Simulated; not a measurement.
Records of electronic-structure calculations.

```json
{"subject": "Work function of Pb(111): what the settings cost and change", "lattice_ang": [[3.5002, 0.0, 0.0], [1.7501, 3.0312, 0.0], [0.0, 0.0, 35.1473]], "atoms": [["Pb", 0.0, 0.0, 0.2561], ["Pb", 0.3333, 0.3333, 0.3374], ["Pb", 0.6667, 0.6667, 0.4187], ["Pb", 0.0, 0.0, 0.5], ["Pb", 0.3333, 0.3333, 0.5813], ["Pb", 0.6667, 0.6667, 0.6626], ["Pb", 0.0, 0.0, 0.7439]], "method": "plane-wave DFT, PBE, built-in PAW", "program": "unnamed code", "settings_of_one_run": "metal Pb, face 111, setting cutoff 200 eV", "cost": "13 runs, 5.4 min in all on 2 threads of Arm Neoverse V2, shared host (the runs of this entry)", "notes": "The program’s warnings: cutoff below recommended, vacuum density over bound and xc potential rough in thin density. Against the finest mesh, 20 points along a, the coarser ones are off by -0.16 (2), -0.04 (4) and -0.01 (9) eV. The program marks the value as in doubt in “cutoff 200 eV”. The ladder’s slabs use the tabulated experimental lattice constant (two decimals; a low-temperature value for the alkali metals).", "results": {"work_function_cutoff_200_ev": "3.804 eV", "work_function_cutoff_420_ev": "3.675 eV", "work_function_cutoff_600_ev": "3.675 eV", "work_function_mesh_2x2": "3.508 eV"}}
```

[Logs are printed without paths, hosts, clocks, repeated set-up lines and the standing remarks that a program may print on its own settings, such as how far it seeks lower states.]

[Hosts, paths, dates, database ids (printed as entryN), source tags and the programs' standing remarks are cut or masked in the printed files.]

[Maps of the electrostatic potential energy from the program leave out the sawtooth potential of an applied field or a dipole correction, so their vacuum need not be flat; planar profiles and work functions include it.]
